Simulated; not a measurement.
# What other settings do to the phonons of InH (model cell, started as rocksalt type)

Wanted: the effect of changed and faulty phonon settings on InH (model cell, started as rocksalt type).

Main program and level: unnamed code; DFT PBE, scalar-relativistic, plane waves, PAW.

The structure was built from a prototype and need not be the compound's stable phase.

**1. Starting point**

The structure is cubic, space group Fm-3m (No. 225). The conventional cell has a = 5.027 Å, b = 5.027 Å, c = 5.027 Å, α = 90.00°, β = 90.00°, γ = 90.00°. Nearest to In lie 6 H at 2.51 Å. Nearest to H lie 6 In at 2.51 Å. Farther neighbours are not listed.

Coordinates:

```cif
data_structure
_symmetry_space_group_name_H-M 'P 1'
_symmetry_Int_Tables_number 1
_cell_length_a 3.5547
_cell_length_b 3.5547
_cell_length_c 3.5547
_cell_angle_alpha 60.000
_cell_angle_beta 60.000
_cell_angle_gamma 60.000
_cell_volume 31.76
loop_
_atom_site_label
_atom_site_type_symbol
_atom_site_fract_x
_atom_site_fract_y
_atom_site_fract_z
_atom_site_occupancy
In1 In 0.00000 0.00000 0.00000 1
H2 H 0.50000 0.50000 0.50000 1
```

**2. Modes at Γ**

The cell comes from relaxations at this level that are not shown. The zone centre comes first: it holds the modes that light can see, as far as symmetry allows. No field response is asked, since the mesh shows no gap.

Input file input.yaml:

```yaml
crystal:
  lattice:
    - [0.0, 2.5135637442, 2.5135637442]
    - [2.5135637442, 0.0, 2.5135637442]
    - [2.5135637442, 2.5135637442, 0.0]
  atoms:
    - { symbol: In, position: [0.0, 0.0, 0.0] }
    - { symbol: H, position: [0.5, 0.5, 0.5] }
kpoints:
  mp_grid: { grid: [16, 16, 16] }
hamiltonian:
  xc: pbe
scf:
  occupations: { method: methfessel_paxton, width: 0.2 }
output:
  eigenvalues: true
phonons:
  method: dfpt
```

On the command line:

```console
$ dft run input.yaml --threads 4 --pin off --max-ram 7168MiB --backend cpu --events-out ev --progress --plain --runs-dir out
```

Numbers of over 12 decimals in the logs are rounded to 6 here.

The program printed:

```text
Engine: dft, aarch64-unknown-linux-gnu
Pseudopotentials: kind: paw
Pseudopotential: In, paw, valence charge 13, recommended cutoff 420 eV (normal), In.paw
Pseudopotential: H, paw, valence charge 1, recommended cutoff 420 eV (normal), H.paw
Functional definition: PBE
  parameter kappa = 0.804
  parameter beta = 0.066725
  exchange = pbe_x(kappa = kappa, mu = beta*pi^2/3)
  correlation = pbe_c(beta = beta)
Crystal: 2 atoms, lattice volume = 31.761 Å³
Basis set: ecut = 420 eV, 609 PW (Γ), exchange–correlation on 48×48×48 points (8 copies of the dense FFT grid, shifted against one another)
Bands: 11, of which v1, the nominal top of the filled ones, is band 7 counted from 1 (6 counted from 0)
Symmetry: 48 space group operations
k-points: 349 of 4096 (irreducible under 8 space group operations, time reversal used)
Non-local potential: In, projectors of the file, l = 0: 2, l = 1: 2, l = 2: 2, l = 3: 2
Non-local potential: H, projectors of the file, l = 0: 2, l = 1: 1
PAW form: soft (Blöchl's): semilocal exchange-correlation on the pseudo side does not see the compensation charge
PAW one-centre angular grid: In, 590 points (default); XC on 64 Gauss nodes
PAW one-centre angular grid: H, 110 points (default); XC on 64 Gauss nodes
Initial density: superposition of atomic densities (neutral atoms: chi_scale 0, normalization atom), corrected by the library's trained network
Initial wavefunctions: pseudopotential atomic-orbital guess
Functional: x = pbe(κ = 0.804, μ = 0.219515), c = pbe(β = 0.066725)
SCF iter   1: F=—  HF=-5612.741573 eV  |F-HF|=—  |Δ(HF+E_count)|=         —  Δρ=4.22e-3  dr2=6.12e-3  ethr=1.77e-3  ⟨swp⟩=4.9  Hψ=20411  notcnv=0
preconditioner: auto → none  [metal: Δε(μ)=0.133 eV  Ē_g=17.224 eV  σ=0.200 eV  W_gap=0.50  n_scr=8 (ndim 8)  ℏωp=24.7 eV  f_vac=0.000  D(μ)=0.58/eV (n_scr^D=0)  sad-step TF]
SCF iter   2: F=—  HF=-5612.739639 eV  |F-HF|=—  |Δ(HF+E_count)|=   1.93e-3  S|Δr|=    0.00e0  Δρ=2.07e-3  dr2=1.71e-3  ethr=4.37e-5  ⟨swp⟩=1.3  Hψ=6750  notcnv=0
SCF iter   3: F=—  HF=-5612.739222 eV  |F-HF|=—  |Δ(HF+E_count)|=   4.18e-4  S|Δr|=    0.00e0  Δρ=4.85e-4  dr2=4.25e-5  ethr=1.22e-5  ⟨swp⟩=1.9  Hψ=4204  notcnv=0
SCF iter   4: F=—  HF=-5612.739213 eV  |F-HF|=—  |Δ(HF+E_count)|=   9.05e-6  S|Δr|=    0.00e0  Δρ=1.29e-4  dr2=4.17e-6  ethr=3.04e-7  ⟨swp⟩=2.0  Hψ=6242  notcnv=0
SCF iter   5: F=—  HF=-5612.739212 eV  |F-HF|=—  |Δ(HF+E_count)|=   2.90e-7  S|Δr|=    0.00e0  Δρ=5.73e-5  dr2=6.08e-7  ethr=2.98e-8  ⟨swp⟩=2.0  Hψ=5754  notcnv=0
SCF iter   6: F=—  HF=-5612.739212 eV  |F-HF|=—  |Δ(HF+E_count)|=   4.52e-8  S|Δr|=    0.00e0  Δρ=2.28e-5  dr2=8.17e-8  ethr=4.34e-9  ⟨swp⟩=2.0  Hψ=6255  notcnv=0
SCF iter   7: F=—  HF=-5612.739212 eV  |F-HF|=—  |Δ(HF+E_count)|=   3.29e-8  S|Δr|=    0.00e0  Δρ=2.02e-6  dr2=5.71e-10  ethr=5.83e-10  ⟨swp⟩=2.0  Hψ=5555  notcnv=0
SCF iter   8: F=-5612.739212 eV  HF=-5612.739212 eV  |F-HF|=4.55e-12  |Δ(HF+E_count)|=  2.93e-10  S|Δr|=    0.00e0  Δρ=1.68e-7  dr2=6.50e-12  ethr=1.00e-12  ⟨swp⟩=5.1  Hψ=18178  notcnv=0
SCF 1 converged in 8 iterations: F = -5612.739212 eV  dr2 = 6.50e-12
  greatest PAW one-centre occupation: 0.983 electrons in one spin orbital (limit 2), on the In atom at site 0 (counted from 0), in its partial waves of l = 2
DFPT response loops at Γ: preconditioner auto → Kerker (q_TF=auto, 2.380 Å⁻¹) (partly filled bands, converged f_vac=0.000); β = 1.00, the filter's whole step (`scf.mixing.beta` (0.50) is not read by the response loops under this deck's `scf.mixing.preconditioner`; to damp them name `kerker` or `kerker_dos`, under which they read `scf.mixing.beta`, and type it under 1.00, their step now; both keys bind the ground state too); Broyden in place of MSR1
SCF converged after 8 iterations
Stability not checked: this state was not tested for a lower state beside it, because cold or Methfessel-Paxton smearing, or corrected tetrahedra, fill the levels in a way that the test cannot read (fill_not_monotonic; see scf.lower_state_search)
Free energy (F): -5612.739212 eV
Harris-Foulkes:  -5612.739212 eV  (|F-HF|=4.55e-12)
Internal energy: -5612.739613 eV  (E = F + TS)
E sigma→0 (E₀):  -5612.739313 eV
Entropy (-TS):   0.000400 eV (0.200 meV/atom)
Fermi energy:    8.425750 eV
--- Per-component energies (eV) ---
  E_band       = -42.429779
  E_kinetic    = 252.661975
  E_local      = -1145.950650  (includes V_loc(G=0)·N_el)
  E_nonlocal   = 367.495251
  E_hartree    = 446.169049
  E_xc         = -224.433509
  E_vxc        = -110.792293  (∫ρ·V_xc dr)
  E_paw        = -4151.812155  (= ΣΔE_a)
  E_vpaw       = -298.181297  (= ΣTr[D̂ρ^β])
  E_aug_tail   = -0.000963  (compensation charges beyond the density's cutoff)
  E_ewald      = -1156.868610
  E_smearing   = 0.000400  (= −TS)
  E_closure    = 0.000000  (closes the sum)
  Σ components = -5612.739212   (vs F -5612.739212, Δ=0.00e0)
--- Band table (eV; the first three rows and the last of 349) ---
  k-point 0: bands = [... 3 lower, -5.9665, -5.9665, -1.3095, 11.9199, 16.5562, 16.5562, 16.5562, 19.3733]
  k-point 1: bands = [... 3 lower, -5.9672, -5.9672, -1.2374, 11.6814, 16.1758, 16.4676, 16.4676, 19.0113]
  k-point 2: bands = [... 3 lower, -5.9673, -5.9673, -1.0206, 10.9872, 15.3284, 16.2498, 16.2498, 19.0343]
  k-point 348: bands = [... 3 lower, -5.9386, -5.8521, 4.9695, 6.0450, 8.0498, 8.0498, 15.9025, 20.8218]
--- Phonons (Γ-DFPT): 2 representative perturbations + reference, on 349 of 4096 k-points (Σ response iterations 6) ---
  k mesh reduced under 8 symmetry operations, with k and −k counted as one. Each operation leaves every solved perturbation unchanged. A smaller set is not used because it would not reduce the number of displacements times k-points to solve
  ASR residual: 4.346e-5 → 0.000e0 eV/Å²; symmetrization residual: 3.494e-7 eV/Å²
  ASR residual per site (eV/Å²): 4.35e-5 1.16e-6
  Γ frequencies (cm⁻¹): -298.63 -298.63 -298.63 0.00 0.00 0.00
  non-analytic LO–TO correction: not included (Born effective charges unavailable; polar crystals: no LO–TO splitting at Γ)
```

It took 6.2 s on 4 threads of Arm Neoverse V2, shared host; peak memory 0.64 GiB; 23 s of CPU time.

In the SCF lines HF is the Harris–Foulkes energy and dr2 the Hartree energy of the density residual, in eV; the loop may stop once dr2 is under the threshold and the program's other checks hold. Hψ counts applications of the Hamiltonian.

Numbers from this step:

```yaml
volume_per_atom: 15.88 Å³
gap_on_the_k_mesh: 0 eV
sum_rule_residual_before_enforcement: 4.35e-5 eV/Å²
point_group: m-3m
highest_optical_mode_at_the_zone_centre_no_lo_to_term: -298.6 cm⁻¹
lowest_optical_zone_centre_mode: -298.6 cm⁻¹
```

Patterns of degenerate modes are one choice out of their space. The modes at Γ (shares of kinetic energy by element, %) (negative means imaginary):

| mode | frequency (cm⁻¹) | symmetry | In % | H % |
| --- | --- | --- | --- | --- |
| 1 | -298.6 | T1u | 1 | 99 |
| 2 | -298.6 | T1u | 1 | 99 |
| 3 | -298.6 | T1u | 1 | 99 |
| 4 | 0.0 | acoustic | 99 | 1 |
| 5 | 0.0 | acoustic | 99 | 1 |
| 6 | 0.0 | acoustic | 99 | 1 |

Displacements in mode 3 (-298.6 cm⁻¹), the largest set to 1:
```
In1  0.00  0.00 -0.01
H2   0.00  0.00  1.00
```

Before it was imposed, the acoustic sum rule was missed by 4.3e-5 eV/Å². Small misses are needed for a sound result but don't prove that mesh and cutoff are converged. The lowest optical mode is imaginary, 298.6i cm⁻¹, so the energy falls along it.

**3. The dispersion**

Stability and thermal properties need the whole zone. Linear response on a 4×4×4 q mesh gives force constants as far as a supercell of that size would.

input.yaml: that of step 2 with these lines changed.

```diff
@@ -18 +18,8 @@
   method: dfpt
+  qmesh: [4, 4, 4]
+  temperatures: { t_max: 1000, t_step: 50 }
+  qpath:
+    path:
+      - [[0.0, 0.0, 0.0], [0.5, 0.0, 0.5], [0.625, 0.25, 0.625]]
+      - [[0.375, 0.375, 0.75], [0.0, 0.0, 0.0], [0.5, 0.5, 0.5], [0.5, 0.25, 0.75], [0.5, 0.0, 0.5]]
+    npoints: 10
```

The program printed:

```text
[...]
Crystal: 2 atoms, lattice volume = 31.761 Å³
Basis set: ecut = 420 eV, 609 PW (Γ), exchange–correlation on 48×48×48 points (8 copies of the dense FFT grid, shifted against one another)
Bands: 11, of which v1, the nominal top of the filled ones, is band 7 counted from 1 (6 counted from 0)
Symmetry: 48 space group operations
k-points: 145 of 4096
[...]
SCF iter   1: F=—  HF=-5612.741577 eV  |F-HF|=—  |Δ(HF+E_count)|=         —  Δρ=4.22e-3  dr2=6.12e-3  ethr=1.77e-3  ⟨swp⟩=4.8  Hψ=8473  notcnv=0
[...]
SCF iter   8: F=-5612.739212 eV  HF=-5612.739212 eV  |F-HF|=1.09e-11  |Δ(HF+E_count)|=  3.22e-10  S|Δr|=    0.00e0  Δρ=1.82e-7  dr2=7.46e-12  ethr=1.00e-12  ⟨swp⟩=5.1  Hψ=7579  notcnv=0
SCF 1 converged in 8 iterations: F = -5612.739212 eV  dr2 = 7.46e-12
[...]
iter 1 solved again at ethr=5.34e-8 eV; its pass at ethr=3.10e-3 eV (dr2=7.47e-6 eV) is discarded
SCF iter   1: F=—  HF=-5612.739211 eV  |F-HF|=—  |Δ(HF+E_count)|=         —  Δρ=6.51e-7  dr2=8.21e-11  ethr=5.34e-8  ⟨swp⟩=3.4  Hψ=13449  notcnv=0
eigensolver tolerance schedule: the retry pair's looser diagonalisation over-reported the residual by 90998.37 of it (diagonalisation noise at an unbounded share of the residual, at the tolerance the schedule requests for it); recorded, not acted on — ethr = c·dr2/N_el stays at c = 1.0e-1
[...]
SCF iter   2: F=—  HF=-5612.739212 eV  |F-HF|=—  |Δ(HF+E_count)|=   1.63e-6  S|Δr|=    0.00e0  Δρ=4.58e-7  dr2=4.66e-11  ethr=1.00e-12  ⟨swp⟩=2.9  Hψ=3274  notcnv=0
SCF iter   3: F=-5612.739212 eV  HF=-5612.739212 eV  |F-HF|=4.55e-12  |Δ(HF+E_count)|=  2.27e-11  S|Δr|=    0.00e0  Δρ=1.94e-7  dr2=7.49e-12  ethr=1.00e-12  ⟨swp⟩=2.6  Hψ=5979  notcnv=0
SCF 2 converged in 3 iterations: F = -5612.739212 eV  dr2 = 7.49e-12
phonons: the bands overlap, so this run is a metal and interpolates without the dipole-dipole term. If the crystal is really an insulator or semiconductor, its LO-TO splitting is missing
NSCF: frozen V_eff on 145 k-points
[...]
DFPT response loops at q = (0, 0, 0) (fractional): preconditioner auto → Kerker (q_TF=auto, 2.380 Å⁻¹) (partly filled bands, converged f_vac=0.000); β = 1.00, the filter's whole step (`scf.mixing.beta` (0.50) is not read by the response loops under this deck's `scf.mixing.preconditioner`; to damp them name `kerker` or `kerker_dos`, under which they read `scf.mixing.beta`, and type it under 1.00, their step now; both keys bind the ground state too); Broyden in place of MSR1
[...]
SCF converged after 8 iterations
[...]
Free energy (F): -5612.739212 eV
[...]
Internal energy: -5612.739613 eV  (E = F + TS)
E sigma→0 (E₀):  -5612.739313 eV
Entropy (-TS):   0.000400 eV (0.200 meV/atom)
Fermi energy:    8.425750 eV
[...]
--- Band table (eV; the first three rows and the last of 145) ---
  k-point 0: bands = [... 3 lower, -5.9665, -5.9665, -1.3095, 11.9199, 16.5562, 16.5562, 16.5562, 19.3733]
  k-point 1: bands = [... 3 lower, -5.9672, -5.9672, -1.2374, 11.6814, 16.1758, 16.4676, 16.4676, 19.0113]
  k-point 2: bands = [... 3 lower, -5.9673, -5.9673, -1.0206, 10.9872, 15.3284, 16.2498, 16.2498, 19.0343]
  k-point 144: bands = [... 3 lower, -5.9386, -5.8521, 4.9695, 6.0450, 8.0498, 8.0498, 15.9025, 20.8218]
--- Phonons (Γ-DFPT): 2 representative perturbations + reference (Σ response iterations 6) ---
  ASR residual: 4.168e-5 → 0.000e0 eV/Å²; symmetrization residual: 4.487e-7 eV/Å²
  ASR residual per site (eV/Å²): 4.17e-5 1.01e-5
  Γ frequencies (cm⁻¹): -298.63 -298.63 -298.63 0.00 0.00 0.00
--- Phonons (arbitrary-q DFPT): 8 irreducible q on the 4×4×4 mesh ---
  q = [0.0000, 0.0000, 0.0000] (star 1, of the zone-centre solve; hermiticity 2.74e-6, symmetrization 5.73e-11): -298.63 -298.63 -298.63 -0.00 -0.00 0.00
  q = [0.0000, 0.0000, 0.2500] (star 8, 2 solved perturbations on 2176 of 4096 k-point pairs; hermiticity 8.82e-7, symmetrization 6.50e-8): -459.86 -290.22 -290.22 19.04 19.04 67.53
[...]
q = [0.0000, 0.2500, 0.2500] (star 6, 4 solved perturbations in 3616 linear systems a pass and spin channel, the states on 1160 of 4096 k-point pairs; hermiticity 4.19e-7, symmetrization 2.87e-8): -502.49 -502.49 -324.78 36.38 36.38 75.15
[...]
sum rule: each row above includes the acoustic sum rule's correction from the zone centre's row sums; it moved no ω² by more than (1.65 cm⁻¹)²
  mesh force constants: q→R imaginary residual 1.05e-18; ASR residual 4.168e-5 → 0.000e0 eV/Å²; symmetrization residual 8.882e-16 eV/Å²
  interpolated dispersion: 62 rows × 6 modes
  density of states and harmonic sums: on the 24×24×24 q-mesh, interpolated from the force constants of a 4×4×4 supercell (no non-analytic term)
  largest difference from the sums on the solved wave vectors: F 4.05e-2 eV, S 5.14e-5 and C_V 1.09e-5 eV/K
  zero-point energy: 0.010478 eV/cell   skipped modes (ω ≤ 0): 1275, of them read as no rigid motion or as one in doubt: 1272 (3.046e0 modes/cell left out, lowest -928.84 cm⁻¹)   left out of the sums: 5.08e-1 of the cell's modes: C_V's classical limit lies that fraction below 3 k_B per atom; for a crystal, a wire or a layer, F and S can be off by more, and a phonons.interpolated_qmesh denser along its periods is the remedy for the sampling
```

Run time: 3.2 min. Hardware: 4 threads; peak memory 3.4 GiB; 12 min of CPU time.

This step gave:

* sum-rule residual before enforcement: 4.17e-5 eV/Å²
* lowest frequency on the path: -928.8 cm⁻¹
* highest frequency on the path or at a solved wavevector: 105.7 cm⁻¹
* lowest mode on the q mesh (acoustic modes at Γ apart): -928.8 cm⁻¹

Frequencies (cm⁻¹) solved at each irreducible wavevector; negative means imaginary. Frequencies by wavevector, by row:

| q in reciprocal lattice units | star | mode 1 | mode 2 | mode 3 | mode 4 | mode 5 | mode 6 |
| --- | --- | --- | --- | --- | --- | --- | --- |
| 0 0 0 | 1 | -298.6 | -298.6 | -298.6 | 0 | 0 | 0 |
| 0 0 0.25 | 8 | -459.9 | -290.2 | -290.2 | 19 | 19 | 67.5 |
| 0 0 -0.5 | 4 | -903.9 | -232.6 | -232.6 | -20.3 | -20.3 | 105.7 |
| 0 0.25 0.25 | 6 | -502.5 | -502.5 | -324.8 | 36.4 | 36.4 | 75.2 |
| 0 0.25 -0.5 | 24 | -704.4 | -430.6 | -316.4 | 38.7 | 57.5 | 90.1 |
| 0 0.25 -0.25 | 12 | -550.1 | -538.4 | -253.2 | 29.8 | 59.8 | 87.6 |
| 0 -0.5 -0.5 | 3 | -928.8 | -536.7 | -536.7 | 58.7 | 58.7 | 90.1 |
| 0.25 -0.5 -0.25 | 6 | -700.3 | -700.3 | -507.9 | 55.4 | 79.1 | 79.1 |

Symmetry leaves 8 wavevectors to solve. The lowest mode among them, the acoustic zeros apart, lies at q = (0, -0.5, -0.5) and is imaginary, 928.8i cm⁻¹, so the energy falls along it.

[end of part 1 of 2]

[Logs are printed without paths, hosts, clocks, repeated set-up lines and the standing remarks that a program may print on its own settings, such as how far it seeks lower states.]

[Hosts, paths, dates, database ids (printed as entryN), source tags and the programs' standing remarks are cut or masked in the printed files.]
